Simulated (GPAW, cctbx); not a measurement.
## How far are the atoms of Mg2Bi2Se5 from free atoms?

Aim: compute the bonding part of the density of Mg2Bi2Se5, find which reflections carry it, and see how it biases an ordinary refinement.

The cell comes from substitution in a known structure type and wasn't matched to any measured phase. All numbers below are calculated.

## Step 1: Find the equilibrium geometry

The density hangs on the geometry, so cell and atoms are relaxed first, with the symmetry held. The cutoff is set higher than for the density because stress converges slowly with plane waves.

Settings: GPAW 26.7.0, PBE, 570 eV, 4×4×1 k-points (along the axes of the calculation cell), Fermi–Dirac width 0.05 eV, BFGS to 0.03 eV/Å.

```text
cell
1.0
     4.085000000    0.000000000    0.000000000
    -2.042500000    3.537713774    0.000000000
     0.000000000    0.000000000   16.045000000
Bi Se Mg
2 5 2
Direct
0.000000000 0.000000000 0.329400000
0.000000000 0.000000000 0.670600000
0.333333333 0.666666667 0.412400000
0.000000000 0.000000000 0.000000000
0.666666667 0.333333333 0.215400000
0.333333333 0.666666667 0.784600000
0.666666667 0.333333333 0.587600000
0.666666667 0.333333333 0.891500000
0.333333333 0.666666667 0.108500000
```

```console
$ OMP_NUM_THREADS=1 mpirun -n 4 gpaw python run.py > gpaw.log
```

```text
BFGS:    0      -35.593948        1.917933
BFGS:    1      -35.819162        1.590420
BFGS:    2      -36.440472        0.789799
BFGS:    3      -36.476935        0.640753
...
BFGS:   27      -36.772534        0.105150
BFGS:   28      -36.775438        0.045330
BFGS:   29      -36.776291        0.006766
cell  4.0751 4.0751 16.7243  90.00 90.00 120.00
volume 240.524 A^3, largest force 0.005 eV/A, largest stress 0.04 GPa
```

After 29 steps the volume has changed by +3.7 % and the energy by -1.182 eV; the largest stress left is 0.04 GPa. It took 6.7 min on 4 cores of Arm Neoverse V1 (shared host), peak memory 1.6 GiB.

Relaxed structure: P-3m1 (no. 164), a = 4.0751 Å, b = 4.0751 Å, c = 16.7243 Å, α = 90.00°, β = 90.00°, γ = 120.00°.

```
atom  mult.    x    y       z
 Bi1      2    0    0  0.3026
 Se1      2  1/3  2/3  0.3982
 Se2      1    0    0       0
 Se3      2  2/3  1/3  0.1800
 Mg1      2  2/3  1/3  0.9070
```

## Step 2: Density and charge transfer

X-rays see the whole electron density, so the PAW density is rebuilt with its core regions. Subtracting spherical free atoms from the same code cancels the cores and leaves the deformation density Δρ, the part due to bonding.

Settings: PBE, 450 eV, 5×5×2 k-points (along the axes of the calculation cell), Fermi–Dirac width 0.05 eV; primitive cell of 9 atoms.

```console
$ OMP_NUM_THREADS=1 mpirun -n 4 gpaw python run.py > gpaw.log
```

```text
|iter:   1|       0s |  -38.236846 | -0.08 |       |
|iter:   2|       1s |  -37.789702 | -1.47 | -1.16 |
|iter:   3|       2s |  -37.048194 | -1.14 | -1.21 |
...
|iter:  10|      12s |  -36.708365c| -6.21 | -3.99 |
|iter:  11|      14s |  -36.708365c| -7.24 | -4.90c|
|iter:  12|      15s |  -36.708365c| -7.61c| -5.27c|
```

```text
grid (40, 40, 168)  electrons 360.000  moved by bonding 1.847 e
deformation density beyond 0.5 A of the nuclei: max 0.079, min -0.073 e/A^3
atom        x       y       z   Voronoi charge  moment
Bi1    0.0000  0.0000  0.3026      0.377       0.00
Bi2    0.0000  0.0000  0.6974      0.377       0.00
Se3    0.3333  0.6667  0.3982     -0.207       0.00
Se4    0.0000  0.0000  0.0000     -0.358       0.00
Se5    0.6667  0.3333  0.1800     -0.323       0.00
Se6    0.3333  0.6667  0.8200     -0.323       0.00
Se7    0.6667  0.3333  0.6018     -0.207       0.00
Mg8    0.6667  0.3333  0.9070      0.332       0.00
Mg9    0.3333  0.6667  0.0930      0.332       0.00
mean inner potential of superposed free atoms 14.514 V
total magnetic moment 0.000 muB
```

Deformation density in a plane through the shortest contact of the Se atom at the origin, in 0.01 e/Å³ (clipped at ±99); x from -1.6 to 4.4 Å, y from 2.4 down to -2.4 Å:

```text
  3  -2  -3   .   .  -4  -2   2   5   1  -2  -2   1   4   2  -2
  1  -2  -4  -3  -3  -4  -2   1   2   3   4   4   4   3   1  -2
  0  -1  -1   1   1   0   0   0   1   2   5   5   3   1   0  -1
  0   0   2   5   6   4   1   0   0   0   0   0  -1  -1  -1   0
  0   1   3   6   5   3   2   1  -1  -3  -4  -3  -4  -4  -1   2
  0   2   2  -1   .  -1   4   4   0  -4   0   .   0  -4   0   4
  1   3   1   .   .   .   5   6   1  -3   .   .   .  -3   1   5
  1   3   2  -2   .  -1   5   5   1  -4   0   .  -1  -4   0   4
  0   2   3   2   1   2   3   2   0  -3  -4  -3  -4  -3  -1   1
 -1   0   2   3   3   2   1   0  -1  -1   0   2   1   0   0   0
 -1  -1   0   1   1   0  -1  -1   0   1   4   6   5   3   1   0
  0  -2  -3  -2  -2  -2  -2  -1   0   2   4   5   4   3   2   1
  2  -2  -4   1   3   0  -3  -1   1   3   1   .   .   1   5   3
```

Atoms in or within 0.15 Å of the plane: Se (0.0, 0.0), Mg (2.8, 0.0) Å. Dots mark points within about 0.45 Å of a nucleus; large values next to them are atomic features.

Se gains most (-0.28 e) and Bi loses most (+0.38 e), in averages over each element's sites; Se is the most electronegative element, but the order of the others doesn't follow electronegativity. Such charges fall far short of formal ones, since overlapping free atoms already put density on their neighbours. Along the shortest contact from the Se atom at the map's origin, Se–Mg at 2.77 Å, Δρ is +0.04 e/Å³ at the midpoint and highest, +0.07, 1.02 Å from Se (points within 0.5 Å of a nucleus left out): little piles up between the atoms. At the midpoints of other shortest contacts it is +0.06 (Bi–Se, 2.85 Å) e/Å³. Point values carry grid noise of about 0.01 e/Å³. The run needed 12 iterations, 22 s.

## Step 3: Structure factors

The Fourier components of Δρ, added to those of the free atoms, give the static X-ray structure factors; the Mott–Bethe relation turns them into the Fourier components V of the potential that fast electrons feel.

```text
static structure factors of the conventional cell: F in electrons, V (Mott-Bethe) in volts
   h  k  l      d  |F| table  |F| free   |F| DFT   change   |V| free  |V| DFT  change %
   0  0  1 16.7243    25.484    25.463    25.437   -0.026     0.251    0.112    -55.5
   0  0  2  8.3621   109.500   109.425   109.320   -0.106     2.821    2.962      5.0
   0  0  3  5.5748   120.567   120.471   120.234   -0.237     3.213    3.353      4.4
   0  0  4  4.1811     7.866     7.936     8.009    0.073     1.051    1.027     -2.3
   1  0  0  3.5291   110.912   110.791   110.652   -0.138     2.186    2.219      1.5
   1  0 -1  3.4531    22.541    22.501    22.338   -0.162     0.272    0.309     13.5
   1  0  1  3.4531     9.505     9.494     8.969   -0.525     0.200    0.319     59.7
   0  0  5  3.3449    32.131    32.022    31.139   -0.884     0.016    0.172        -
   1  0  2  3.2514     9.718     9.620     8.696   -0.924     0.485    0.299    -38.4
   1  0 -2  3.2514   153.232   153.175   153.368    0.193     3.896    3.857     -1.0
   1  0  3  2.9819    95.621    95.540    95.635    0.095     1.749    1.733     -0.9
   1  0 -3  2.9819   243.824   243.851   244.029    0.178     7.275    7.245     -0.4
   0  0  6  2.7874    74.462    74.461    74.877    0.417     1.602    1.540     -3.9
   1  0  4  2.6969    65.437    65.450    65.551    0.100     1.691    1.677     -0.8
```

The largest X-ray change is -0.92 e on 102, 9.6 % of |F|. For electrons V goes as (Z − F)/g², so a change of F counts against Z − F, which is small at low angle and wherever the atoms' terms cancel: |V| of 101 moves by +59.7 % (0.20 to 0.32 V) against -5.5 % in |F|. The last three rows still change by up to 0.42 e; the table stops while the angles are still low. The tabulated Hartree–Fock atoms differ from the free DFT atoms by up to 0.12 e, so the choice of reference atom matters too.

## Step 4: Convergence

Cutoff and k-mesh: one is changed at a time, to find what the result needs.

| run | ΔF 102 (e) | ΔF 005 (e) | ΔF 101 (e) | q(Se) (e) | moved (e) | time |
| --- | --- | --- | --- | --- | --- | --- |
| 450 eV 5×5×2 | -0.924 | -0.884 | -0.525 | -0.284 | 1.847 | 22 s |
| 250 eV 5×5×2 | -0.923 | -0.882 | -0.523 | -0.280 | 1.818 | 13 s |
| 350 eV 5×5×2 | -0.926 | -0.885 | -0.526 | -0.283 | 1.833 | 19 s |
| 750 eV 5×5×2 | -0.923 | -0.883 | -0.526 | -0.284 | 1.867 | 52 s |
| 450 eV 2×2×1 | -1.109 | -0.862 | -0.564 | -0.311 | 2.066 | 10 s |
| 450 eV 4×4×1 | -0.923 | -0.880 | -0.525 | -0.283 | 1.847 | 14 s |

Within 0.02 e of the base on all three: 250 eV 5×5×2, 450 eV 4×4×1, 350 eV 5×5×2 and 750 eV 5×5×2. The largest error, 0.185 e, comes with 450 eV 2×2×1. The moved charge is off by up to 12 % among these runs. Times are from shared hosts.

## Step 5: Refining ordinary atoms against data with bonding

Routine crystallography fits spherical atoms. To see the bias, intensities are simulated from tabulated atoms plus the DFT change ΔF, so that bonding alone can misfit (15724 reflections of the full sphere, merged to the counts below, to 0.4 Å, 1.5 % proportional noise plus counting noise, assumed isotropic U as listed, Δρ smeared by the mean U) and refined with cctbx over different ranges.

```
                    range  data      R1  GooF  U Bi1 (true 0.0021)  U Se1 (true 0.0029)  U Se2 (true 0.0029)  U Se3 (true 0.0029)  largest shift (Å)  Δρ max, min (e/Å³)
                 all data  1614  0.0043  0.95               0.0021               0.0029               0.0029               0.0029             0.0002         0.71, -0.67
 low resolution, d > 0.84   216  0.0040  1.12               0.0021               0.0029               0.0029               0.0029             0.0005         0.27, -0.24
     high order, d < 0.75  1319  0.0045  0.92               0.0021               0.0029               0.0029               0.0029             0.0002         0.54, -0.62
occupancies free, d > 0.7   347  0.0038  1.05               0.0021               0.0029               0.0029               0.0029             0.0007         0.25, -0.37
```

With all data GooF is 0.95, so at this noise the bonding hardly shows; the top residual peak lies 0.62 Å from Se and 2.50 Å from Mg. No U is off by more than 3 s.u. at low resolution. With Bi1 held at 1 and the scale free, the other occupancies refine to Se1 1.001(0.001), Se2 1.002(0.002), Se3 1.000(0.001) and Mg1 0.997(0.005), within three s.u. of full.

## Step 6: Answer

Bonding moves 1.85 e in the primitive cell of Mg2Bi2Se5 and changes the structure factors of the conventional cell in the table above by at most 0.92 e (102, 9.6 %). The shortest bond, Se–Mg, has Δρ = +0.04 e/Å³ at its midpoint. Within 0.02 e of the base on all three: 250 eV 5×5×2, 450 eV 4×4×1, 350 eV 5×5×2 and 750 eV 5×5×2. The largest error, 0.185 e, comes with 450 eV 2×2×1. The moved charge is off by up to 12 % among these runs. With all data GooF is 0.95, so at this noise the bonding hardly shows. Limits: static density, frozen cores, no spin–orbit coupling.

[Outputs are excerpts: Python notices, other lines and further rows are left out; steps that failed or that the build refused (PBEsol, TPSS) are not shown.]

[Logs are printed without paths, hosts, clocks, repeated set-up lines and the standing remarks that a program may print on its own settings, such as how far it seeks lower states.]
